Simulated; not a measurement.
# Re (P6_3/mmc, 2 atoms in the cell): modes against uniaxial strain along c

Wanted: the shifts of the zone-centre modes of Re (P6_3/mmc, 2 atoms in the cell) with strain.

Main program and level: unnamed code; DFT PBEsol, scalar-relativistic, plane waves, PAW; PAW set soft_1.

**1. Starting point**

Symmetry: P6_3/mmc, No. 194, hexagonal system. The conventional cell has a = 2.761 Å, b = 2.761 Å, c = 4.458 Å, α = 90.00°, β = 90.00°, γ = 120.00°. Re has 12 Re at 2.74 to 2.76 Å nearest.

Coordinates:

```cif
data_structure
_symmetry_space_group_name_H-M 'P 1'
_symmetry_Int_Tables_number 1
_cell_length_a 2.7608
_cell_length_b 2.7608
_cell_length_c 4.4582
_cell_angle_alpha 90.000
_cell_angle_beta 90.000
_cell_angle_gamma 120.000
_cell_volume 29.43
loop_
_atom_site_label
_atom_site_type_symbol
_atom_site_fract_x
_atom_site_fract_y
_atom_site_fract_z
_atom_site_occupancy
Re1 Re 0.33333 0.66667 0.25000 1
Re2 Re 0.66667 0.33333 0.75000 1
```

**2. Bringing the structure to rest**

The cell and atoms are relaxed, since residual forces and stress would shift the frequencies.

File input.yaml:

```yaml
crystal:
  lattice:
    - [2.7608, 0.0, 0.0]
    - [-1.3804, 2.3909229348, 0.0]
    - [0.0, 0.0, 4.4582]
  atoms:
    - { symbol: Re, position: [0.33333333, 0.66666667, 0.25] }
    - { symbol: Re, position: [0.66666667, 0.33333333, 0.75] }
kpoints:
  mp_grid: { grid: [18, 18, 10] }
hamiltonian:
  xc: pbesol
  pseudopotentials: { kind: paw, paw: { folder: soft_1 }, xc_functional: pbe }
scf:
  occupations: { method: gaussian, width: 0.1 }
output:
  forces: true
  stress: true
  eigenvalues: true
relax:
  adjacent_minimum: "off"
  f_tol: 0.005
  max_steps: 80
  cell: { stress_tol: 0.05 }
```

Run with:

```console
> dft run input.yaml --threads 4 --pin off --max-ram 10240MiB --backend cpu --events-out ev --progress --plain --runs-dir out
```

Numbers of over 12 decimals in the logs are rounded to 6 here.

The program printed:

```text
Engine: dft, x86_64-unknown-linux-gnu
Pseudopotentials: kind: paw
Pseudopotential: Re, paw, valence charge 15, recommended cutoff 420 eV (normal), soft_1/Re.paw
Functional definition: PBEsol
  exchange = pbesol_x
  correlation = pbesol_c
Crystal: 2 atoms, lattice volume = 29.428 Å³
Basis set: ecut = 420 eV, 573 PW (Γ), exchange–correlation on 40×40×60 points (8 copies of the dense FFT grid, shifted against one another)
Bands: 19, of which v1, the nominal top of the filled ones, is band 15 counted from 1 (14 counted from 0)
Symmetry: 24 space group operations
Space group: P63/mmc (ITA 194), of the structure as read, at distance tolerance 3.1e-5 Å
k-points: 222 of 3240
Non-local potential: Re, projectors of the file, l = 0: 3, l = 1: 2, l = 2: 2, l = 3: 1
PAW form: soft (Blöchl's): semilocal exchange-correlation on the pseudo side does not see the compensation charge
PAW frozen core: Re, regenerated for the run's functional, and the local potential with it (the file was generated under x = pbe(κ = 0.804, μ = 0.219515), c = pbe(β = 0.066725))
PAW one-centre angular grid: Re, 590 points (default); XC on 64 Gauss nodes
Initial density: superposition of atomic densities (chi_scale 0.1, normalization cell)
Initial wavefunctions: pseudopotential atomic-orbital guess
Functional: x = pbesol(κ = 0.804, μ = 0.123457), c = pbesol(β = 0.046)
SCF iter   1: F=—  HF=-21477.182430 eV  |F-HF|=—  |Δ(HF+E_count)|=         —  Δρ=6.25e-2  dr2=1.08e0  ethr=3.10e-3  ⟨swp⟩=4.7  Hψ=16898  notcnv=0
preconditioner: auto → none  [metal: Δε(μ)=0.005 eV  Ē_g=6.409 eV  σ=0.100 eV  W_gap=0.03  n_scr=8 (ndim 8)  ℏωp=25.6 eV  f_vac=0.000  D(μ)=1.54/eV (n_scr^D=22)  sad-step TF]
SCF iter   2: F=—  HF=-21476.889892 eV  |F-HF|=—  |Δ(HF+E_count)|=   2.93e-1  Δρ=3.65e-2  dr2=3.53e-1  ethr=3.10e-3  ⟨swp⟩=2.0  Hψ=6811  notcnv=0  defer=14
SCF iter   3: F=—  HF=-21476.753395 eV  |F-HF|=—  |Δ(HF+E_count)|=   1.36e-1  Δρ=1.75e-3  dr2=3.22e-4  ethr=1.18e-3  ⟨swp⟩=3.0  Hψ=8159  notcnv=0  defer=13
SCF iter   4: F=—  HF=-21476.753747 eV  |F-HF|=—  |Δ(HF+E_count)|=   3.52e-4  Δρ=2.26e-4  dr2=1.48e-5  ethr=1.07e-6  ⟨swp⟩=2.1  Hψ=6191  notcnv=0  defer=13
SCF iter   5: F=—  HF=-21476.753743 eV  |F-HF|=—  |Δ(HF+E_count)|=   3.93e-6  Δρ=3.66e-5  dr2=2.76e-7  ethr=4.92e-8  ⟨swp⟩=2.0  Hψ=5739  notcnv=0  defer=13
SCF iter   6: F=-21476.753743 eV  HF=-21476.753743 eV  |F-HF|=3.53e-9  |Δ(HF+E_count)|=   2.34e-8  Δρ=7.58e-6  dr2=1.14e-8  ethr=3.33e-10  ⟨swp⟩=4.8  Hψ=16210  notcnv=0
SCF 1 converged in 6 iterations: F = -21476.753743 eV  dr2 = 1.14e-8
  greatest PAW one-centre occupation: 0.999 electrons in one spin orbital (limit 2), on the Re atom at site 1 (counted from 0), in its partial waves of l = 0
relax step   1: F+E_penalty+E_count = -21476.75374274 eV  Δ(F+E_penalty+E_count) = +0.000e0 eV  max|allowed force component| = 7.633e-17 eV/Å  Δτ_max = 0.0000 Å  P = -4.135 GPa  Ω = 29.428 Å³  (6 SCF iters, dr2 threshold 1.00e-7 eV, accepted)
Crystal: 2 atoms, lattice volume = 28.323 Å³
Basis set: ecut = 420 eV, 549 PW (Γ), exchange–correlation on 40×40×60 points (8 copies of the dense FFT grid, shifted against one another)
Initial density: handed on by an earlier stage of this run
Initial wavefunctions: those handed on with the density
iter 1 solved again at ethr=5.94e-7 eV; its pass at ethr=3.10e-3 eV (dr2=1.78e-4 eV) is discarded
SCF iter   1: F=—  HF=-21476.730842 eV  |F-HF|=—  |Δ(HF+E_count)|=         —  Δρ=1.31e-3  dr2=1.95e-4  ethr=5.94e-7  ⟨swp⟩=2.2  Hψ=25901  notcnv=0
preconditioner: auto → none  [metal: Δε(μ)=0.003 eV  Ē_g=6.421 eV  σ=0.100 eV  W_gap=0.02  n_scr=8 (ndim 8)  ℏωp=26.1 eV  f_vac=0.000  D(μ)=1.55/eV (n_scr^D=22)]
SCF iter   2: F=—  HF=-21476.731059 eV  |F-HF|=—  |Δ(HF+E_count)|=   2.16e-4  Δρ=6.24e-4  dr2=3.67e-5  ethr=5.94e-7  ⟨swp⟩=1.0  Hψ=4220  notcnv=0
SCF iter   3: F=—  HF=-21476.731138 eV  |F-HF|=—  |Δ(HF+E_count)|=   7.95e-5  Δρ=6.06e-5  dr2=6.63e-7  ethr=1.22e-7  ⟨swp⟩=1.0  Hψ=4220  notcnv=0
iter 4 did not close the SCF: its close was put off for the readings that it lacked (scf_convergence_deferred on its scf_iter line)
SCF iter   4: F=-21476.731138 eV  HF=-21476.731138 eV  |F-HF|=5.16e-9  |Δ(HF+E_count)|=   6.13e-8  Δρ=6.92e-6  dr2=8.04e-9  ethr=2.21e-9  ⟨swp⟩=2.0  Hψ=7108  notcnv=0
iter 5 did not close the SCF: its close was put off for the readings that it lacked (scf_convergence_deferred on its scf_iter line)
SCF iter   5: F=-21476.731138 eV  HF=-21476.731138 eV  |F-HF|=6.18e-11  |Δ(HF+E_count)|=   2.48e-9  Δρ=2.24e-6  dr2=3.17e-10  ethr=2.68e-11  ⟨swp⟩=2.3  Hψ=7099  notcnv=0
SCF iter   6: F=-21476.731138 eV  HF=-21476.731138 eV  |F-HF|=1.09e-11  |Δ(HF+E_count)|=  3.27e-11  Δρ=2.81e-7  dr2=1.17e-11  ethr=1.06e-12  ⟨swp⟩=1.0  Hψ=12693  notcnv=0
SCF 2 converged in 6 iterations: F = -21476.731138 eV  dr2 = 1.17e-11
relax step   2: F+E_penalty+E_count = -21476.73113802 eV  Δ(F+E_penalty+E_count) = +2.260e-2 eV  max|allowed force component| = 5.320e-17 eV/Å  Δτ_max = 0.0000 Å  P = +11.380 GPa  Ω = 28.323 Å³  energy of the carried Pulay correction = +6.092e-4 eV  (6 SCF iters, dr2 threshold 2.00e-7 eV, rejected (line search))
Crystal: 2 atoms, lattice volume = 29.125 Å³
iter 1 solved again at ethr=4.04e-7 eV; its pass at ethr=3.10e-3 eV (dr2=1.21e-4 eV) is discarded
SCF iter   1: F=—  HF=-21476.757878 eV  |F-HF|=—  |Δ(HF+E_count)|=         —  Δρ=9.68e-4  dr2=1.15e-4  ethr=4.04e-7  ⟨swp⟩=2.3  Hψ=25514  notcnv=0
preconditioner: auto → none  [metal: Δε(μ)=0.006 eV  Ē_g=6.201 eV  σ=0.100 eV  W_gap=0.03  n_scr=8 (ndim 8)  ℏωp=25.7 eV  f_vac=0.000  D(μ)=1.61/eV (n_scr^D=22)]
SCF iter   2: F=—  HF=-21476.757993 eV  |F-HF|=—  |Δ(HF+E_count)|=   1.15e-4  Δρ=4.52e-4  dr2=2.02e-5  ethr=3.84e-7  ⟨swp⟩=1.0  Hψ=4219  notcnv=0
SCF iter   3: F=—  HF=-21476.758036 eV  |F-HF|=—  |Δ(HF+E_count)|=   4.29e-5  Δρ=5.74e-5  dr2=6.26e-7  ethr=6.72e-8  ⟨swp⟩=1.0  Hψ=4219  notcnv=0
SCF iter   4: F=—  HF=-21476.758034 eV  |F-HF|=—  |Δ(HF+E_count)|=   1.76e-6  Δρ=5.75e-6  dr2=6.29e-9  ethr=2.09e-9  ⟨swp⟩=2.0  Hψ=7106  notcnv=0
SCF iter   5: F=—  HF=-21476.758034 eV  |F-HF|=—  |Δ(HF+E_count)|=   1.89e-9  Δρ=1.75e-6  dr2=2.15e-10  ethr=2.10e-11  ⟨swp⟩=2.4  Hψ=7168  notcnv=0
SCF iter   6: F=-21476.758034 eV  HF=-21476.758034 eV  |F-HF|=7.28e-12  |Δ(HF+E_count)|=  2.18e-11  Δρ=2.30e-7  dr2=6.28e-12  ethr=1.00e-12  ⟨swp⟩=5.4  Hψ=17705  notcnv=0
SCF 3 converged in 6 iterations: F = -21476.758034 eV  dr2 = 6.28e-12
relax step   3: F+E_penalty+E_count = -21476.75803441 eV  Δ(F+E_penalty+E_count) = -4.292e-3 eV  max|allowed force component| = 9.252e-18 eV/Å  Δτ_max = 0.0000 Å  P = -0.194 GPa  Ω = 29.125 Å³  energy of the carried Pulay correction = +1.646e-4 eV  (6 SCF iters, accepted)
[...]
relax step   4: F+E_penalty+E_count = -21476.75805118 eV  Δ(F+E_penalty+E_count) = -1.677e-5 eV  max|allowed force component| = 6.014e-17 eV/Å  Δτ_max = 0.0000 Å  P = +0.004 GPa  Ω = 29.111 Å³  energy of the carried Pulay correction = +1.727e-4 eV  (6 SCF iters, dr2 threshold 9.69e-8 eV, accepted)
Initial wavefunctions: pseudopotential atomic-orbital guess (no wavefunctions were taken with the density)
iter 1 solved again at ethr=1.06e-8 eV; its pass at ethr=3.10e-3 eV (dr2=3.17e-6 eV) is discarded
SCF iter   1: F=—  HF=-21476.757878 eV  |F-HF|=—  |Δ(HF+E_count)|=         —  Δρ=2.76e-5  dr2=3.42e-8  ethr=1.06e-8  ⟨swp⟩=3.6  Hψ=30138  notcnv=0
SCF iter   2: F=—  HF=-21476.757878 eV  |F-HF|=—  |Δ(HF+E_count)|=   6.99e-7  Δρ=1.29e-5  dr2=6.49e-9  ethr=1.14e-10  ⟨swp⟩=2.7  Hψ=7522  notcnv=0
SCF iter   3: F=—  HF=-21476.757878 eV  |F-HF|=—  |Δ(HF+E_count)|=   1.26e-9  Δρ=1.12e-6  dr2=6.55e-11  ethr=2.16e-11  ⟨swp⟩=3.0  Hψ=7566  notcnv=0
iter 4 did not close the SCF: its close was put off for the readings that it lacked (scf_convergence_deferred on its scf_iter line)
SCF iter   4: F=-21476.757878 eV  HF=-21476.757878 eV  |F-HF|=1.09e-11  |Δ(HF+E_count)|=  5.09e-11  Δρ=2.00e-7  dr2=3.03e-12  ethr=1.00e-12  ⟨swp⟩=1.0  Hψ=4218  notcnv=0
iter 5 did not close the SCF: its close was put off for the readings that it lacked (scf_convergence_deferred on its scf_iter line)
SCF iter   5: F=-21476.757878 eV  HF=-21476.757878 eV  |F-HF|=1.09e-11  |Δ(HF+E_count)|=  7.28e-12  Δρ=9.68e-9  dr2=2.57e-14  ethr=1.00e-12  ⟨swp⟩=1.0  Hψ=4218  notcnv=0
iter 6 did not close the SCF: its close was put off for the readings that it lacked (scf_convergence_deferred on its scf_iter line)
SCF iter   6: F=-21476.757878 eV  HF=-21476.757878 eV  |F-HF|=0.00e0  |Δ(HF+E_count)|=  1.46e-11  Δρ=1.49e-9  dr2=3.14e-16  ethr=1.00e-12  ⟨swp⟩=1.0  Hψ=4218  notcnv=0
iter 7 did not close the SCF: its close was put off for the readings that it lacked (scf_convergence_deferred on its scf_iter line)
SCF iter   7: F=-21476.757878 eV  HF=-21476.757878 eV  |F-HF|=1.09e-11  |Δ(HF+E_count)|=  3.64e-12  Δρ=4.34e-10  dr2=5.14e-17  ethr=1.00e-12  ⟨swp⟩=1.0  Hψ=4218  notcnv=0
SCF iter   8: F=-21476.757878 eV  HF=-21476.757878 eV  |F-HF|=7.28e-12  |Δ(HF+E_count)|=  3.64e-12  Δρ=1.79e-10  dr2=8.02e-18  ethr=1.00e-12  ⟨swp⟩=1.7  Hψ=9635  notcnv=0
SCF 5 converged in 8 iterations: F = -21476.757878 eV  dr2 = 8.02e-18
relax step   5: F+E_penalty+E_count = -21476.75787844 eV  Δ(F+E_penalty+E_count) = +1.727e-4 eV  max|allowed force component| = 4.163e-17 eV/Å  Δτ_max = 0.0000 Å  P = +0.004 GPa  Ω = 29.111 Å³  stress off target by 4.27e-3 GPa  SCF on the basis re-selected at this cell (its energy is not comparable with the rows above)  (8 SCF iters)
basis re-selected at this cell: Δ(F+E_penalty+E_count) = +1.727e-4 eV, ΔP = +0.000 GPa vs the last step (what re-selecting the basis moved, of the pressure what is left beyond the Pulay correction that the steps carried, after the strain that the cell walked since its last selection, with what the two solves' SCF thresholds leave and, on support functions, any second-order correction that the steps lacked; it is no m [...]
SCF converged after 8 iterations
Free energy (F): -21476.757878 eV
Harris-Foulkes:  -21476.757878 eV  (|F-HF|=7.28e-12)
Internal energy: -21476.749819 eV  (E = F + TS)
E sigma→0 (E₀):  -21476.753849 eV
Entropy (-TS):   -0.008059 eV (-4.030 meV/atom)
Fermi energy:    24.143475 eV
--- Per-component energies (eV) ---
  E_band       = -138.000828
  E_kinetic    = 1047.614359
  E_local      = -1530.196399  (includes V_loc(G=0)·N_el)
  E_nonlocal   = 165.147433
  E_hartree    = 533.935981
  E_xc         = -709.155960
  E_vxc        = -580.896645  (∫ρ·V_xc dr)
  E_paw        = -17152.136185  (= ΣΔE_a)
  E_vpaw       = -307.541641  (= ΣTr[D̂ρ^β])
  E_aug_tail   = 0.000102  (compensation charges beyond the density's cutoff)
  E_ewald      = -3832.425804
  E_core_change = 0.466653  (= ΣΔE_core)
  E_smearing   = -0.008059  (= −TS)
  E_closure    = -0.000000  (closes the sum)
  Σ components = -21476.757878   (vs F -21476.757878, Δ=0.00e0)
--- Forces (eV/Å), atoms counted from 1 ---
  atom   1  Re    -0.00000000     0.00000000     0.00000000
  atom   2  Re     0.00000000    -0.00000000    -0.00000000
  max |Σ_I F_I| component: 1.85e-17 eV/Å
--- Stress (GPa, compression-positive) ---
        0.004018       0.000000      -0.000000
       -0.000000       0.004018       0.000000
       -0.000000       0.000000       0.004274
  P = ⅓ Tr σ = 0.0041 GPa (0.041 kbar)
--- Band table (eV; the first three rows and the last of 222) ---
  k-point 0: bands = [... 11 lower, 22.5500, 22.5500, 23.4045, 23.4045, 24.3548, 24.3548, 24.8000, 27.5883]
  k-point 1: bands = [... 11 lower, 22.4881, 22.4881, 23.3267, 23.3267, 24.4500, 24.5292, 24.5292, 27.6047]
  k-point 2: bands = [... 11 lower, 22.3728, 22.3728, 23.1245, 23.1245, 23.6201, 24.9720, 24.9720, 27.6091]
  k-point 221: bands = [... 11 lower, 20.3782, 21.9981, 21.9981, 24.2189, 24.2189, 27.5789, 27.5789, 33.8390]
--- Relaxed structure (4 steps of the walk, 3 accepted, 1 SCFs on fresh bases) ---
  F+E_penalty+E_count = -21476.75787844 eV   max|allowed force component| = 4.163e-17 eV/Å   (the final SCF, on the basis selected at the relaxed cell)
  cell:  # Å, volume = 29.1106 Å³
    - [2.750467, 0, 0]
    - [-1.375234, 2.381974, 0]
    - [0, 0, 4.443324]
  atoms:
    - { symbol: Re, position: [0.333333, 0.666667, 0.25] }
    - { symbol: Re, position: [0.666667, 0.333333, 0.750000] }
```

Run time: 19 s. Hardware: 4 threads of Intel Xeon at 2.50GHz (Skylake/Cascade Lake), shared host; peak memory 0.44 GiB; 67 s of CPU time.

The steps of the relaxation:

```csv
step,energy less that of the first step (eV),largest force component (eV/Å),pressure (GPa),volume (Å³)
1,0.0000,0.0000,-4.14,29.43
2,0.0226,0.0000,11.38,28.32
3,-0.0043,0.0000,-0.19,29.13
4,-0.0043,0.0000,0.00,29.11
5*,-0.0041,0.0000,0.00,29.11
```

Relaxation steps marked * repeat the geometry before them on a plane-wave basis chosen anew for their cell, so energy and pressure can jump there. Relaxation step 2 was tried and not accepted.

The run keeps the 24 symmetry operations that it works with, so distortions that break them were not tested.

```csv
"conventional cell, symmetrised",before,after,change
a (Å),2.761,2.750,-0.4 %
b (Å),2.761,2.750,-0.4 %
c (Å),4.458,4.443,-0.3 %
volume (Å³/atom),14.71,14.56,-1.1 %
```

The relaxed structure:

```xyz
2
Lattice="2.7505 0.0000 0.0000 -1.3752 2.3820 0.0000 0.0000 0.0000 4.4433" Properties=species:S:1:pos:R:3 pbc="T T T"
Re    0.0000    1.5880    1.1108
Re    1.3752    0.7940    3.3325
```

This step gave:

```
pressure          : 0.004103 GPa
volume per atom   : 14.56 Å³
gap on the k-mesh : 0 eV
```

In this step the volume went from 14.71 to 14.56 Å³/atom.

**3. Tight relaxation**

Phonons need small forces and stress, so the relaxation is finished with tight tolerances on 18×18×12 k points.

File input.yaml:

```yaml
crystal:
  lattice:
    - [2.7504670545, 0.0, 0.0]
    - [-1.3752335272, 2.3819743415, 0.0]
    - [0.0, 0.0, 4.4433240936]
  atoms:
    - { symbol: Re, position: [0.3333333333, 0.6666666667, 0.25] }
    - { symbol: Re, position: [0.6666666667, 0.3333333333, 0.75] }
kpoints:
  mp_grid: { grid: [18, 18, 12] }
hamiltonian:
  xc: pbesol
  pseudopotentials: { kind: paw, paw: { folder: soft_1 }, xc_functional: pbe }
scf:
  occupations: { method: methfessel_paxton, width: 0.2 }
output:
  forces: true
  stress: true
  eigenvalues: true
  write_density: true
  write_potential: true
  elf: true
  volumetric_format: npy
relax:
  adjacent_minimum: "off"
  f_tol: 0.001
  max_steps: 60
  cell: { stress_tol: 0.01 }
```

The program printed:

```text
[...]
Crystal: 2 atoms, lattice volume = 29.111 Å³
Basis set: ecut = 420 eV, 573 PW (Γ), exchange–correlation on 40×40×60 points (8 copies of the dense FFT grid, shifted against one another)
Bands: 19, of which v1, the nominal top of the filled ones, is band 15 counted from 1 (14 counted from 0)
Symmetry: 24 space group operations
[...]
k-points: 259 of 3888
[...]
k-point 258: bands = [... 11 lower, 20.3840, 22.0051, 22.0051, 24.2284, 24.2284, 27.5864, 27.5864, 33.8478]
--- Relaxed structure (3 steps of the walk, 2 accepted, 1 SCFs on fresh bases) ---
[...]
cell:  # Å, volume = 29.1038 Å³
    - [2.750753, -2.887060675262894e-11, 0.0]
    - [-1.375377, 2.382222, 0.0]
    - [0.0, 0.0, 4.441356]
  atoms:
    - { symbol: Re, position: [0.333333, 0.666667, 0.250000] }
    - { symbol: Re, position: [0.666667, 0.333333, 0.750000] }
[key lines of the parts left out:]
SCF converged after 4 iterations
Free energy (F): -21476.753772 eV
Fermi energy:    24.154679 eV
P = ⅓ Tr σ = -0.0046 GPa (-0.046 kbar)
```

Elapsed: 16 s, on 4 threads; peak memory 0.46 GiB.

Little changed from the start: no atom moved by 0.005 Å and no cell edge by 0.1 %.

Numbers from this step:

```yaml
pressure: -0.004579 GPa
volume_per_atom: 14.55 Å³
```

Electrostatic potential energy in the ac plane at fractional y = 0.333, with atoms of Re within 0.2 Å of it. With pseudopotentials it is smooth inside the atoms' cores, unlike the true potential.

Ten even steps from '_' (-51 eV) to '@' (24 eV):
```
@@@@@@@@@@@@@@%%########%%@@
@@@@@@@@@@@@##**======++**%%
%%@@@@@@@@%%++--::....::==**
##@@@@@@%%##==..________::++
##@@@@@@%%**--..________..==
##%%@@@@%%**--__________..==
##@@@@@@%%**--..________::==
%%@@@@@@@@##++::..____..--++
%%@@@@@@@@%%**==--::::--++##
@@@@@@@@@@@@%%##**++++**##%%
@@@@@@@@@@@@@@@@%%%%%%%%@@@@
@@@@@@@@@@@@@@@@@@@@@@@@@@@@
@@@@@@@@@@@@@@@@@@@@@@@@@@@@
%%%%%%%%%%@@@@@@@@@@@@@@@@@@
%%##****##%%@@@@@@@@@@@@@@@@
##**++++**##%%@@@@@@@@@@@@%%
##++++++**##%%@@@@@@@@@@@@%%
##++++++**##%%@@@@@@@@@@@@%%
##********%%%%@@@@@@@@@@@@%%
%%######%%%%@@@@@@@@@@@@@@@@
@@%%%%%%@@@@@@@@@@@@@@@@@@@@
@@@@@@@@@@@@@@@@@@@@@@@@@@@@
@@@@@@@@@@@@@@@@@@@@@@@@@@@@
```
Columns run along a (2.8 Å; values clipped at the 3rd and 97th percentile), rows up along c (4.4 Å). Atoms in or near the plane, at fractional coordinates: Re at (0.67, 0.75).

Valence density in the ac plane at fractional y = 0.333, with atoms of Re within 0.2 Å of it. It is the smooth field of the valence electrons, not physical close to the nuclei.

Ten even steps from '_' (0.3 e/Å³) to '@' (7.0 e/Å³):
```
__________________..________
______________..::--::::..__
____________..--++****==::..
__________..::++%%@@@@##==::
..________..==##@@@@@@@@**--
..________..==##@@@@@@@@**--
__________..--**@@@@@@%%++::
____________::==##%%%%**--..
____________..::--====--..__
________________........____
____________________________
____________________________
____________________________
____________________________
____....____________________
__........__________________
....::::..__________________
....::::..__________________
__........__________________
____________________________
____________________________
____________________________
____________________________
```
Columns run along a (2.8 Å), rows up along c (4.4 Å). Atoms in or near the plane, at fractional coordinates: Re at (0.67, 0.75).

ELF in the ac plane at fractional y = 0.333, with atoms of Re within 0.2 Å of it. It is the smooth field of the valence electrons, not physical close to the nuclei.

Ten even steps from '_' (0.21) to '@' (0.72):
```
::------::..____........__..
__::----..__..--++****++::__
__..--::..__--##@@@@@@@@**::
....--::__::**@@@@@@@@@@@@++
::..::::..--%%@@%%++**@@@@**
::..::::..--%%@@##====%%@@##
....::::__--##@@@@####@@@@**
__..--::__..++%%@@@@@@@@%%--
__::----..__::++%%%%%%##==..
..::----::..__..--====::..__
::::::::::::..__________..::
::......::----::::....::----
..________..--============::
__________..::--========--..
__..::::......::--====--..__
..--====--......::----::..__
::==++++==::__..::::::..____
::==++++--::__..::::::::____
..::----::......------::..__
____......__..::======--::..
__________..::--========--::
::..____..::----------------
--::::::::--::....____..::::
```
Columns run along a (2.8 Å), rows up along c (4.4 Å). Atoms in or near the plane, at fractional coordinates: Re at (0.67, 0.75).

The forces vanish by symmetry and the pressure is -0.005 GPa, within the tolerances set. The cell now holds 14.55 Å³/atom.

(Continued in part 2 of 2.)

[Logs are printed without paths, hosts, clocks, repeated set-up lines and the standing remarks that a program may print on its own settings, such as how far it seeks lower states.]

[Hosts, paths, dates, database ids (printed as entryN), source tags and the programs' standing remarks are cut or masked in the printed files.]
